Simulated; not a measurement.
# Li(110) slab, 3 layers: phonon inputs changed, part 2 of 2

Aim: a phonon run on Li(110) slab, 3 layers at the usual settings, then tests of other inputs against it.

DFT PBE, scalar-relativistic, plane waves, PAW; PAW set soft_1.

So far, highest frequency on the path or at a solved wavevector (cm⁻¹): step 3 (the dispersion) 324.

## (4) Test: finite displacements in a 3×3×3 supercell

The change under test: finite displacements in a 3×3×3 supercell. Against the base run the input also has a cap on SCF iterations.

This step: DFT PBE, scalar-relativistic, plane waves, PAW.

Input file input.yaml:

```yaml
crystal:
  lattice:
    - [1.6343058381, 2.5576591677, 0.0]
    - [-1.6343058381, 2.5576591677, 0.0]
    - [0.0, 0.0, 33.6711858045]
  atoms:
    - { symbol: Li, position: [0.0, 0.0, 0.196106582] }
    - { symbol: Li, position: [0.5, 0.5, 0.266334695] }
    - { symbol: Li, position: [0.0, 0.0, 0.336562808] }
  periodic: [true, true, false]
kpoints:
  mp_grid: { grid: [16, 16, 1] }
hamiltonian:
  xc: pbe
  pseudopotentials: { kind: paw, paw: { folder: soft_1 } }
scf:
  occupations: { method: methfessel_paxton, width: 0.2 }
  max_iter: 70
output:
  eigenvalues: true
phonons:
  method: fd
  supercell: [3, 3, 3]
  temperatures: { t_max: 1000, t_step: 50 }
  qpath:
    path: [[0.0, 0.0, 0.0], [0.5, 0.5, 0.0], [0.64792454, 0.35207546, 0.0]]
    npoints: 10
```

The run is started by

```sh
> dft run input.yaml --threads 4 --pin off --max-ram 16384MiB --backend cpu --events-out ev --progress --plain --runs-dir out
```

Numbers of over 12 decimals in the logs are rounded to 6 here.

Log:

```text
Error: 2 input errors — fix all and re-run
  1. invalid value for `phonons.supercell`: axis 0: the count 3 must divide kpoints.mp_grid.grid dimension 16 — the displaced supercells solve the k-mesh folded onto them, whose points must be the deck's own; the next dimension that the batch's repeats divide is 18
  2. invalid value for `phonons.supercell`: axis 1: the count 3 must divide kpoints.mp_grid.grid dimension 16 — the displaced supercells solve the k-mesh folded onto them, whose points must be the deck's own; the next dimension that the batch's repeats divide is 18
```

Run time: 0.02 s. Hardware: 4 threads of Arm Neoverse V1, shared host; peak memory 0.034 GiB.

The program refused the input before any cycle.

The program's message: “Error: 2 input errors — fix all and re-run
  1. invalid value for `phonons.supercell`: axis 0: the count 3 must divide kpoints.mp_grid.grid dimension 16 — the displaced supercells solve the k-mesh fol …”

The fault put into the input: a supercell that doesn't divide the k mesh.

## (5) Test: response accuracy high

The change under test: response accuracy high. The key sets when the response loops end. Against the base run the input also has a 2×2×1 q mesh.

This step: DFT PBE, scalar-relativistic, plane waves, PAW; PAW set soft_1.

input.yaml, as its differences from that of step 4:

```diff
@@ -17,3 +17,2 @@
   occupations: { method: methfessel_paxton, width: 0.2 }
-  max_iter: 70
 output:
@@ -21,4 +20,4 @@
 phonons:
-  method: fd
-  supercell: [3, 3, 3]
+  method: dfpt
+  qmesh: [2, 2, 1]
   temperatures: { t_max: 1000, t_step: 50 }
@@ -27 +26,2 @@
     npoints: 10
+  response_accuracy: high
```

Log:

```text
[...]
Crystal: 3 atoms, lattice volume = 281.491 Å³
Basis set: ecut = 420 eV, 5449 PW (Γ), exchange–correlation on 48×48×480 points (8 copies of the dense FFT grid, shifted against one another)
Bands: 9, of which v1, the nominal top of the filled ones, is band 5 counted from 1 (4 counted from 0)
Symmetry: 8 space group operations
k-points: 73 of 256 (irreducible under 4 space group operations)
[...]
SCF iter   1: F=—  HF=-614.294418 eV  |F-HF|=—  |Δ(HF+E_count)|=         —  Δρ=8.88e-3  dr2=4.13e0  ethr=3.10e-3  ⟨swp⟩=10.8  Hψ=7764  notcnv=0
[...]
SCF iter  12: F=-613.548503 eV  HF=-613.548503 eV  |F-HF|=1.32e-11  |Δ(HF+E_count)|=  4.64e-11  S|Δr|=    0.00e0  Δρ=6.85e-9  dr2=2.30e-13  ethr=1.00e-12  ⟨swp⟩=18.2  Hψ=8904  notcnv=0
[...]
SCF 1 converged in 12 iterations: F = -613.548503 eV  dr2 = 2.30e-13
[...]
SCF converged after 12 iterations
[...]
Free energy (F): -613.548503 eV
[...]
Internal energy: -613.548519 eV  (E = F + TS)
E sigma→0 (E₀):  -613.548507 eV
Entropy (-TS):   0.000017 eV (0.006 meV/atom)
Fermi energy:    -3.339997 eV
[...]
--- Band table (eV; the first three rows and the last of 73) ---
  k-point 0: bands = [... 1 lower, -50.2633, -49.8178, -6.6472, -5.6154, -3.9860, -2.9990, -0.4404 (-0.4487°), -0.1957 (-0.2245°), ... 4 higher]
  k-point 1: bands = [... 1 lower, -50.2629, -49.8174, -6.5899, -5.5572, -3.9220, -2.9226, -0.3725 (-0.3803°), -0.1196 (-0.1482°), ... 4 higher]
  k-point 2: bands = [... 1 lower, -50.2619, -49.8164, -6.4178, -5.3832, -3.7320, -2.6935, -0.1720 (-0.1787°), 0.1086 (0.0806°), ... 4 higher]
  k-point 72: bands = [... 1 lower, -50.2504, -49.8048, -3.2560, -2.0567, -0.5347, 0.0404, 0.2102, 1.5580, ... 4 higher]
  ° read free of the cell's end (the report's vacuum.weakly_bound_levels)
[...]
ASR residual: 2.628e-6 → 0.000e0 eV/Å²; symmetrization residual: 4.041e-9 eV/Å²
[...]
ASR residual per site (eV/Å²): 1.95e-6 2.63e-6 1.93e-6
  Γ frequencies (cm⁻¹): -59.99 -34.84 0.00 0.00 0.00 106.52 175.51 181.80 301.74
--- Phonons (arbitrary-q DFPT): 3 irreducible q on the 2×2×1 mesh ---
[...]
interpolated dispersion: 21 rows × 9 modes
[...]
```

Run time: 2.7 min. Hardware: 4 threads; peak memory 1.3 GiB.

This step gave:

```yaml
sum_rule_residual_before_enforcement: 2.63e-6 eV/Å²
```

Frequencies (cm⁻¹) solved at each irreducible wavevector; negative means imaginary. Frequencies by wavevector, by row:

```csv
q in reciprocal lattice units,star,mode 1,mode 2,mode 3,mode 4,mode 5,mode 6,mode 7,mode 8,mode 9
0 0 0,1,-60,-34.8,0,0,0,106.5,175.5,181.8,301.7
0 -0.5 0,2,93.5,121.5,153.1,192.2,201.3,241.5,299.7,314.8,317.1
-0.5 -0.5 0,1,-51.4,171.7,182.1,226,294.2,305,318.5,319.6,323.8
```

Patterns of degenerate modes are one choice out of their space. Modes at Γ (negative means imaginary):

```csv
mode,frequency (cm⁻¹),symmetry
1,-60.0,B2u
2,-34.8,B3g
3,0.0,acoustic
4,0.0,acoustic
5,0.0,acoustic
6,106.5,B2g
7,175.5,Ag
8,181.8,B3u
9,301.7,B1u
```

With response accuracy high the modes at Γ move by less than 0.1 cm⁻¹.

## (6) Summary of results

| Property | Result |
| --- | --- |
| highest optical mode at the zone centre (no LO-TO term), base | 302 cm⁻¹ |
| lowest optical zone-centre mode, base | -60.0 cm⁻¹ |
| highest optical mode at the zone centre (no LO-TO term), response accuracy high | 302 cm⁻¹ |
| lowest optical zone-centre mode, response accuracy high | -60.0 cm⁻¹ |

What this shows: With finite displacements in a 3×3×3 supercell the run was refused at the start: a supercell that doesn't divide the k mesh. With response accuracy high the modes at Γ move by less than 0.1 cm⁻¹. The base run itself has imaginary modes: it ran to its end, but the structure is not a minimum. With no gap, or one that is small against the smearing, the frequencies hang on the k mesh and the smearing, most of all near Kohn anomalies. In a sheet or slab the interpolated bending branch near Γ is rough, since the rotational sum rule isn't imposed. A phonon run warned that its eigensolver left some bands unconverged in a pass. The starting cell was built on a prototype and not taken from a measurement. These are harmonic frequencies at zero temperature: anharmonic shifts, linewidths and thermal expansion are left out.

[Logs are printed without paths, hosts, clocks, repeated set-up lines and the standing remarks that a program may print on its own settings, such as how far it seeks lower states.]

[Hosts, paths, dates, database ids (printed as entryN), source tags and the programs' standing remarks are cut or masked in the printed files.]
